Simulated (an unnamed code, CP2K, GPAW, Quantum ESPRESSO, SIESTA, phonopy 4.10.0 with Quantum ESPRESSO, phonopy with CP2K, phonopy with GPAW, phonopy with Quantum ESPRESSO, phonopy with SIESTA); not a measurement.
## Ba3Si (Fm-3m): modes at Γ in several programs

Is this structure of Ba3Si (Fm-3m) stable at the zone centre, and do the programs agree?

Method: DFT PBEsol, plane waves, GBRV ultrasoft pseudopotentials (first level), in Quantum ESPRESSO 7.5.

The structure was built from a prototype and need not be the compound's stable phase.

**1. The starting structure**

It takes space group Fm-3m (No. 225, cubic). The conventional cell has a = 9.218 Å, b = 9.218 Å, c = 9.218 Å, α = 90.00°, β = 90.00°, γ = 90.00°. Nearest to Si lie 8 Ba at 3.99 Å. Nearest to Ba lie 8 Ba at 3.99 Å. Ba has 4 Si at 3.99 Å and 4 Ba at 3.99 Å nearest. Farther neighbours are not listed.

**2. A probe with smearing**

A cheap run with smearing and empty bands tells whether the crystal has a gap, which sets the smearing width and the k meshes later on.

This step: DFT PBEsol, scalar-relativistic, plane waves, PAW; PAW set soft_1 (unnamed code).

input.yaml

```yaml
crystal:
  lattice:
    - [-4.60918141, 0.0, 4.60918141]
    - [0.0, 4.60918141, 4.60918141]
    - [-4.60918141, 4.60918141, 0.0]
  atoms:
    - { symbol: Si, position: [0.0, 0.0, 0.0] }
    - { symbol: Ba, position: [0.5, 0.5, 0.5] }
    - { symbol: Ba, position: [0.75, 0.75, 0.75] }
    - { symbol: Ba, position: [0.25, 0.25, 0.25] }
kpoints:
  mp_grid: { grid: [4, 4, 4] }
hamiltonian:
  xc: pbesol
  pseudopotentials: { kind: paw, paw: { folder: soft_1 }, xc_functional: pbe }
scf:
  occupations: { method: gaussian, width: 0.1 }
output:
  forces: true
  stress: true
  eigenvalues: true
```

Launch:

```bash
dft run input.yaml --threads 4 --pin off --max-ram 9216MiB --backend cpu --events-out ev --progress --plain --runs-dir out
```

Numbers of over 12 decimals in the logs are rounded to 6 here.

The log of the run:

```text
Engine: dft, aarch64-unknown-linux-gnu
Pseudopotentials: kind: paw
Pseudopotential: Si, paw, valence charge 4, recommended cutoff 420 eV (normal), soft_1/Si.paw
Pseudopotential: Ba, paw, valence charge 10, recommended cutoff 420 eV (normal), soft_1/Ba.paw
Functional definition: PBEsol
  exchange = pbesol_x
  correlation = pbesol_c
Crystal: 4 atoms, lattice volume = 195.840 Å³
Basis set: ecut = 420 eV, 3839 PW (Γ), exchange–correlation on 90×90×90 points (8 copies of the dense FFT grid, shifted against one another)
Bands: 21, of which v1, the nominal top of the filled ones, is band 17 counted from 1 (16 counted from 0)
Symmetry: 48 space group operations
Space group: Fm-3m (ITA 225), of the structure as read, at distance tolerance 5.8e-5 Å
k-points: 8 of 64
Non-local potential: Si, projectors of the file, l = 0: 2, l = 1: 2, l = 2: 1
Non-local potential: Ba, projectors of the file, l = 0: 3, l = 1: 2, l = 2: 2, l = 3: 2
[...]
E_smearing   = -0.022420  (= −TS)
  E_closure    = -0.000000  (closes the sum)
  Σ components = -18208.831574   (vs F -18208.831574, Δ=0.00e0)
--- Forces (eV/Å), atoms counted from 1 ---
  atom   1  Si     0.00000000     0.00000000    -0.00000000
  atom   2  Ba    -0.00000000    -0.00000000    -0.00000000
  atom   3  Ba     0.00000000    -0.00000000     0.00000000
  atom   4  Ba     0.00000000     0.00000000     0.00000000
  max |Σ_I F_I| component: 2.78e-17 eV/Å
--- Stress (GPa, compression-positive) ---
       -3.238425       0.000000       0.000000
       -0.000000      -3.238425      -0.000000
        0.000000      -0.000000      -3.238425
  P = ⅓ Tr σ = -3.2384 GPa (-32.384 kbar)
--- Band table (eV; the first three rows and the last of 8) ---
  k-point 0: bands = [... 13 lower, 5.0908, 5.2576, 5.2576, 5.2576, 5.8183, 5.8183, 7.2531, 7.2531]
  k-point 1: bands = [... 13 lower, 4.4209, 5.1382, 5.1382, 6.4207, 6.4207, 6.6199, 6.7203, 7.1276]
  k-point 2: bands = [... 13 lower, 4.3300, 5.1379, 5.1379, 6.5841, 6.8402, 6.8402, 7.0474, 7.3738]
  k-point 7: bands = [... 13 lower, 4.8223, 4.8223, 5.4063, 5.8863, 6.6793, 6.6793, 7.0820, 7.2105]
[key lines of the parts left out:]
SCF converged after 7 iterations
Free energy (F): -18208.831574 eV
Fermi energy:    6.302157 eV
```

Wall time 0.78 s (4 threads of Arm Neoverse V2, shared host); peak memory 0.46 GiB.

Numbers from this step:

- pressure: -3.238 GPa
- volume per atom: 48.96 Å³
- gap on the k-mesh: 0 eV

No gap opens on this mesh, so smearing is kept; the start stands at -3.2 GPa.

**3. Relaxing the cell, Quantum ESPRESSO PBEsol**

A level has its own equilibrium cell, which is sought here; levels that aren't relaxed below take the first one's cell. Plane waves with GBRV ultrasoft potentials: the basis doesn't move with the atoms and converges with the cutoff.

This step: DFT PBEsol, plane waves, GBRV ultrasoft pseudopotentials (Quantum ESPRESSO 7.5).

relax.py

```python
import os
import numpy as np
from ase.io import read, write
from ase.calculators.espresso import Espresso, EspressoProfile
from ase.constraints import FixSymmetry
from ase.optimize import BFGS
from ase.filters import FrechetCellFilter

def calculator(label):
    return Espresso(profile=EspressoProfile(command='mpirun -n 4 pw.x -nk 4', pseudo_dir=os.path.abspath('pseudo')), directory=label,
                    pseudopotentials={'Si': 'Si.upf', 'Ba': 'Ba.upf'}, kpts=(8, 8, 8),
                    input_data=dict(ecutwfc=54.0, ecutrho=324.0, occupations='smearing', smearing='fd', degauss=0.00735, conv_thr=1e-10,
                                    mixing_beta=0.7, electron_maxstep=200, tprnfor=True, tstress=True, disk_io='none'))

atoms = read('POSCAR')
atoms.set_constraint(FixSymmetry(atoms, symprec=1e-3))
atoms.calc = calculator('relax')
opt = BFGS(FrechetCellFilter(atoms), trajectory='relax.traj')
if not opt.run(fmax=0.002, steps=80):
    raise RuntimeError('relaxation not converged')
print('cell', atoms.cell.cellpar().round(4), 'volume per atom', round(atoms.get_volume() / len(atoms), 4))
```

POSCAR

```
Si Ba
 1.0000000000000000
    -4.6091814099999997    0.0000000000000000    4.6091814099999997
     0.0000000000000000    4.6091814099999997    4.6091814099999997
    -4.6091814099999997    4.6091814099999997    0.0000000000000000
 Si  Ba 
   1   3
Direct
 -0.0000000000000000  0.0000000000000000 -0.0000000000000000
  0.5000000000000000  0.5000000000000000  0.5000000000000000
  0.7500000000000000  0.7500000000000000  0.7500000000000000
  0.2500000000000000  0.2500000000000000  0.2500000000000000
```

Launch:

```bash
python relax.py
```

The log of the run:

```text
[clock times left out]
Step          Energy          fmax
BFGS:    0    -2993.444775        0.997147
BFGS:    1    -2993.486738        0.974543
BFGS:    2    -2993.963940        0.611221
BFGS:    3    -2994.202976        0.175119
BFGS:    4    -2994.218680        0.043121
BFGS:    5    -2994.219812        0.003328
BFGS:    6    -2994.219803        0.000063
cell [ 5.7815  5.7815  5.7815 60.     60.     60.    ] volume per atom 34.1627
```

The steps of the relaxation:

```
step  energy less that of the first step (eV)  volume (Å³)
   1                                   0.0000       195.84
   2                                  -0.0420       193.76
   3                                  -0.5192       166.77
   4                                  -0.7582       143.54
   5                                  -0.7739       135.15
   6                                  -0.7750       136.77
   7                                  -0.7750       136.65
```

```
conventional cell, symmetrised  before  after   change
                         a (Å)   9.218  8.176  -11.3 %
                         b (Å)   9.218  8.176  -11.3 %
                         c (Å)   9.218  8.176  -11.3 %
              volume (Å³/atom)   48.96  34.16  -30.2 %
```

The relaxed structure:

```xyz
4
Lattice="-4.0882 0.0000 4.0882 0.0000 4.0882 4.0882 -4.0882 4.0882 0.0000" Properties=species:S:1:pos:R:3 pbc="T T T"
Si    0.0000    0.0000    0.0000
Ba   -4.0882    4.0882    4.0882
Ba   -6.1322    6.1322    6.1322
Ba   -2.0441    2.0441    2.0441
```

Worked out from the results:

- volume per atom: 34.16 Å³

The cutoff is raised for this step, since the stress converges more slowly than the forces and a low one would shrink the cell.

**4. Forces on displaced atoms, Quantum ESPRESSO PBEsol (own cell)**

At the zone centre all cells move alike, so single atoms of the unit cell are moved, by 0.01 Å along the few directions that symmetry leaves unlike.

forces.py

```python
import os
import numpy as np
from ase.io import read, write
from ase.calculators.espresso import Espresso, EspressoProfile
from glob import glob

def calculator(label):
    return Espresso(profile=EspressoProfile(command='mpirun -n 4 pw.x -nk 4', pseudo_dir=os.path.abspath('pseudo')), directory=label,
                    pseudopotentials={'Si': 'Si.upf', 'Ba': 'Ba.upf'}, kpts=(8, 8, 8),
                    input_data=dict(ecutwfc=40.0, ecutrho=240.0, occupations='smearing', smearing='fd', degauss=0.00735, conv_thr=1e-10,
                                    mixing_beta=0.7, electron_maxstep=200, tprnfor=True, tstress=False, disk_io='none'))

forces = []
for name in sorted(glob('POSCAR-*')):
    atoms = read(name, format='vasp')
    atoms.calc = calculator(name.replace('POSCAR', 'disp'))
    forces.append(atoms.get_forces())
    print(name, 'energy', round(atoms.get_potential_energy(), 6), 'eV  largest force', round(float(abs(forces[-1]).max()), 5), 'eV/A', flush=True)
np.save('forces.npy', np.array(forces))
```

POSCAR

```
Si Ba
 1.0000000000000000
    -4.0881561999999985    0.0000000000000000    4.0881561999999985
     0.0000000000000000    4.0881562000000002    4.0881561999999985
    -4.0881561999999985    4.0881562000000002    0.0000000000000000
 Si  Ba 
   1   3
Direct
 -0.0000000000000000  0.0000000000000000 -0.0000000000000000
  0.5000000000000000  0.5000000000000000  0.5000000000000000
  0.7500000000000000  0.7500000000000000  0.7500000000000000
  0.2500000000000000  0.2500000000000000  0.2500000000000000
```

displace.py

```python
import phonopy
from phonopy.interface.calculator import read_crystal_structure, write_supercells_with_displacements

cell, info = read_crystal_structure('POSCAR', interface_mode='vasp')
ph = phonopy.Phonopy(cell, supercell_matrix=[1, 1, 1], primitive_matrix='P')
ph.generate_displacements(distance=0.01)
write_supercells_with_displacements('vasp', ph.supercell, ph.supercells_with_displacements)
ph.save('phonopy_disp.yaml')
print(len(ph.supercells_with_displacements), 'displaced supercells of', len(ph.supercell), 'atoms')
```

Launch:

```bash
python displace.py
python forces.py
```

The log of the run:

```text
POSCAR-001 energy -2994.209316 eV  largest force 0.00995 eV/A
POSCAR-002 energy -2994.209345 eV  largest force 0.00582 eV/A
POSCAR-003 energy -2994.209265 eV  largest force 0.01722 eV/A
```

The largest force components lie between 0.0058 and 0.017 eV/Å. The forces are taken at 40 Ry, well under the cutoff of the relaxation, so they carry a larger basis error.

**5. Force constants by phonopy, Quantum ESPRESSO PBEsol (own cell)**

Forces over shifts give the constants, symmetry fills in the rest, and the drift of the forces is removed so that the acoustic modes vanish at Γ.

phonons.py

```python
import numpy as np
import phonopy

ph = phonopy.load('phonopy_disp.yaml', produce_fc=False, is_nac=False)
f = np.load('forces.npy')
ph.forces = f - f.mean(axis=1, keepdims=True)
ph.produce_force_constants()
ph.symmetrize_force_constants()
ph.run_qpoints([[0, 0, 0]])
print('THz', np.round(ph.qpoints.frequencies[0], 3))
ph.set_irreps([0, 0, 0], degeneracy_tolerance=0.05)
ph.show_irreps()
```

Launch:

```bash
python phonons.py
```

The log of the run:

```text
THz [0.    0.    0.    1.261 1.261 1.261 2.426 2.426 2.426 3.86  3.86  3.86 ]

-------------------------------
  Irreducible representations
-------------------------------
q-point: [0. 0. 0.]
Point group: m-3m
Point group at q-point: m-3m

Original rotation matrices:

     1         2         3         4         5         6
 --------  --------  --------  --------  --------  --------
  1  0  0  -1  0  0   1  1  1  -1 -1 -1   0  1  0   0 -1  0
  0  1  0   0 -1  0   0  0 -1   0  0  1   1  0  0  -1  0  0
  0  0  1   0  0 -1  -1  0  0   1  0  0  -1 -1 -1   1  1  1

     7         8         9        10        11        12
 --------  --------  --------  --------  --------  --------
  0  0 -1   0  0  1   0  0  1   0  0 -1  -1  0  0   1  0  0
  1  1  1  -1 -1 -1  -1 -1 -1   1  1  1   0 -1  0   0  1  0
  0 -1  0   0  1  0   1  0  0  -1  0  0   1  1  1  -1 -1 -1

    13        14        15        16        17        18
 --------  --------  --------  --------  --------  --------
 -1 -1 -1   1  1  1   0 -1  0   0  1  0   0  0  1   0  0 -1
  0  0  1   0  0 -1  -1  0  0   1  0  0   0  1  0   0 -1  0
  0  1  0   0 -1  0   0  0 -1   0  0  1  -1 -1 -1   1  1  1

    19        20        21        22        23        24
 --------  --------  --------  --------  --------  --------
 -1  0  0   1  0  0  -1 -1 -1   1  1  1   0 -1  0   0  1  0
  0  0 -1   0  0  1   1  0  0  -1  0  0   1  1  1  -1 -1 -1
  0 -1  0   0  1  0   0  0  1   0  0 -1  -1  0  0   1  0  0

    25        26        27        28        29        30
 --------  --------  --------  --------  --------  --------
  1  0  0  -1  0  0   1  1  1  -1 -1 -1   0  1  0   0 -1  0
 -1 -1 -1   1  1  1   0 -1  0   0  1  0   0  0  1   0  0 -1
  0  1  0   0 -1  0   0  0 -1   0  0  1   1  0  0  -1  0  0

    31        32        33        34        35        36
 --------  --------  --------  --------  --------  --------
  0  0 -1   0  0  1  -1 -1 -1   1  1  1   0 -1  0   0  1  0
[...]
37        38        39        40        41        42
 --------  --------  --------  --------  --------  --------
[...]
43        44        45        46        47        48
 --------  --------  --------  --------  --------  --------
[...]
Transformation matrix:

-0.500  0.000 -0.500
 0.000  0.500  0.500
 0.500  0.500  0.000

Rotation matrices after transformation matrix:

     E         i        C4        S4       C4^2       sgh
 --------  --------  --------  --------  --------  --------
[...]
C4        S4       C4^2       sgh       C2        sgd
 --------  --------  --------  --------  --------  --------
[...]
C4^2       sgh       C2        sgd       C3        S6
 --------  --------  --------  --------  --------  --------
[...]
C2        sgd       C3        S6        C4        S4
 --------  --------  --------  --------  --------  --------
[...]
C3        S6        C2        sgd       C3        S6
 --------  --------  --------  --------  --------  --------
[...]
C4        S4        C3        S6        C4        S4
 --------  --------  --------  --------  --------  --------
[...]
0  1  0   0 -1  0   0  0  1   0  0 -1   0  0  1   0  0 -1
  1  0  0  -1  0  0   1  0  0  -1  0  0   0 -1  0   0  1  0

    C3        S6        C2        sgd       C3        S6
 --------  --------  --------  --------  --------  --------
  0 -1  0   0  1  0  -1  0  0   1  0  0   0 -1  0   0  1  0
  0  0  1   0  0 -1   0  0  1   0  0 -1   0  0 -1   0  0  1
 -1  0  0   1  0  0   0  1  0   0 -1  0   1  0  0  -1  0  0

    C2        sgd       C3        S6        C4        S4
 --------  --------  --------  --------  --------  --------
 -1  0  0   1  0  0   0  1  0   0 -1  0   1  0  0  -1  0  0
  0  0 -1   0  0  1   0  0 -1   0  0  1   0  0 -1   0  0  1
  0 -1  0   0  1  0  -1  0  0   1  0  0   0  1  0   0 -1  0

Character table:

  1 (  -0.000): T1u
    ( 3,   0.0) ( 3, 180.0) ( 1,   0.0) ( 1, 180.0) ( 1, 180.0) ( 1,   0.0)
    ( 1,   0.0) ( 1, 180.0) ( 1, 180.0) ( 1,   0.0) ( 1, 180.0) ( 1,   0.0)
    ( 1, 180.0) ( 1,   0.0) ( 1, 180.0) ( 1,   0.0) ( 0,   0.0) ( 0,   0.0)
    ( 1, 180.0) ( 1,   0.0) ( 0,   0.0) ( 0,   0.0) ( 1,   0.0) ( 1, 180.0)
    ( 0,   0.0) ( 0,   0.0) ( 1, 180.0) ( 1,   0.0) ( 0,   0.0) ( 0,   0.0)
    ( 1,   0.0) ( 1, 180.0) ( 0,   0.0) ( 0,   0.0) ( 1,   0.0) ( 1, 180.0)
    ( 0,   0.0) ( 0,   0.0) ( 1, 180.0) ( 1,   0.0) ( 0,   0.0) ( 0,   0.0)
    ( 1, 180.0) ( 1,   0.0) ( 0,   0.0) ( 0,   0.0) ( 1,   0.0) ( 1, 180.0)

  4 (   1.261): T1u
    ( 3,   0.0) ( 3, 180.0) ( 1,   0.0) ( 1, 180.0) ( 1, 180.0) ( 1,   0.0)
    ( 1,   0.0) ( 1, 180.0) ( 1, 180.0) ( 1,   0.0) ( 1, 180.0) ( 1,   0.0)
    ( 1, 180.0) ( 1,   0.0) ( 1, 180.0) ( 1,   0.0) ( 0,   0.0) ( 0,   0.0)
    ( 1, 180.0) ( 1,   0.0) ( 0,   0.0) ( 0,   0.0) ( 1,   0.0) ( 1, 180.0)
    ( 0,   0.0) ( 0,   0.0) ( 1, 180.0) ( 1,   0.0) ( 0,   0.0) ( 0,   0.0)
    ( 1,   0.0) ( 1, 180.0) ( 0,   0.0) ( 0,   0.0) ( 1,   0.0) ( 1, 180.0)
    ( 0,   0.0) ( 0,   0.0) ( 1, 180.0) ( 1,   0.0) ( 0,   0.0) ( 0,   0.0)
    ( 1, 180.0) ( 1,   0.0) ( 0,   0.0) ( 0,   0.0) ( 1,   0.0) ( 1, 180.0)

  7 (   2.426): T2g
[...]
10 (   3.860): T1u
    ( 3,   0.0) ( 3, 180.0) ( 1,   0.0) ( 1, 180.0) ( 1, 180.0) ( 1,   0.0)
    ( 1,   0.0) ( 1, 180.0) ( 1, 180.0) ( 1,   0.0) ( 1, 180.0) ( 1,   0.0)
    ( 1, 180.0) ( 1,   0.0) ( 1, 180.0) ( 1,   0.0) ( 0,   0.0) ( 0,   0.0)
    ( 1, 180.0) ( 1,   0.0) ( 0,   0.0) ( 0,   0.0) ( 1,   0.0) ( 1, 180.0)
    ( 0,   0.0) ( 0,   0.0) ( 1, 180.0) ( 1,   0.0) ( 0,   0.0) ( 0,   0.0)
    ( 1,   0.0) ( 1, 180.0) ( 0,   0.0) ( 0,   0.0) ( 1,   0.0) ( 1, 180.0)
    ( 0,   0.0) ( 0,   0.0) ( 1, 180.0) ( 1,   0.0) ( 0,   0.0) ( 0,   0.0)
    ( 1, 180.0) ( 1,   0.0) ( 0,   0.0) ( 0,   0.0) ( 1,   0.0) ( 1, 180.0)
```

Numbers from this step:

```
highest optical zone-centre mode (no LO-TO term) : 128.8 cm⁻¹
lowest optical zone-centre mode                  : 42.06 cm⁻¹
```

No LO-TO term; unit eigenvectors of the mass-weighted matrix. The modes at Γ (shares of kinetic energy by element, %):

```
mode  frequency (cm⁻¹)  symmetry  Si %  Ba %
   1               0.0       T1u     6    94
   2               0.0       T1u     6    94
   3               0.0       T1u     6    94
   4              42.1       T1u    13    87
   5              42.1       T1u    13    87
   6              42.1       T1u    13    87
   7              80.9       T2g     0   100
   8              80.9       T2g     0   100
   9              80.9       T2g     0   100
  10             128.8       T1u    81    19
  11             128.8       T1u    81    19
  12             128.8       T1u    81    19
```

Displacements in mode 4 (42.1 cm⁻¹), the largest set to 1:
```
Si1 -0.13  0.15 -0.97
Ba2  0.13 -0.16  1.00
Ba3 -0.05  0.06 -0.40
Ba4 -0.05  0.06 -0.40
```

Displacements in mode 12 (128.8 cm⁻¹), the largest set to 1:
```
Si1  0.00  1.00  0.00
Ba2  0.00  0.08  0.00
Ba3  0.00 -0.14  0.00
Ba4  0.00 -0.14  0.00
```

The lowest optical mode at Γ lies at 42 cm⁻¹.

**6. Forces on displaced atoms, GPAW LDA**

Plane waves don't move with the atoms and converge with the cutoff; the PAW setups add fixed atomic parts.

This step: DFT LDA, scalar-relativistic, plane waves, GPAW PAW setups (GPAW 26.7.0).

forces.py

```python
import os
import numpy as np
from ase.io import read, write
from gpaw import GPAW, PW, FermiDirac
from glob import glob
from ase.parallel import parprint, world

def calculator(label):
    return GPAW(mode=PW(500), xc='LDA', kpts={'size': (10, 10, 10), 'gamma': True}, occupations=FermiDirac(0.1),
                convergence={'forces': 1e-4, 'density': 1e-7}, maxiter=200, txt=label + '.txt')

forces = []
for name in sorted(glob('POSCAR-*')):
    atoms = read(name, format='vasp')
    atoms.calc = calculator(name.replace('POSCAR', 'disp'))
    forces.append(atoms.get_forces())
    parprint(name, 'energy', round(atoms.get_potential_energy(), 6), 'eV  largest force', round(float(abs(forces[-1]).max()), 5), 'eV/A', flush=True)
if world.rank == 0:
    np.save('forces.npy', np.array(forces))
```

POSCAR is that of step 4.

displace.py is that of step 4.

Launch:

```bash
python displace.py
mpirun -n 4 gpaw python forces.py
```

The log of the run:

```text
POSCAR-001 energy -12.589568 eV  largest force 0.00904 eV/A
POSCAR-002 energy -12.588397 eV  largest force 0.00729 eV/A
POSCAR-003 energy -12.588797 eV  largest force 0.01658 eV/A
```

Numbers from this step:

- net force left over, by displaced cell: 0, 0, 0 eV/Å

The largest force components lie between 0.0073 and 0.017 eV/Å.

(Continued in part 2 of 3.)

[Host names and launcher messages were left out of these logs when they were recorded.]

[Logs are printed without paths, hosts, clocks, repeated set-up lines and the standing remarks that a program may print on its own settings, such as how far it seeks lower states.]

[Hosts, paths, dates, database ids (printed as entryN), source tags and the programs' standing remarks are cut or masked in the printed files.]
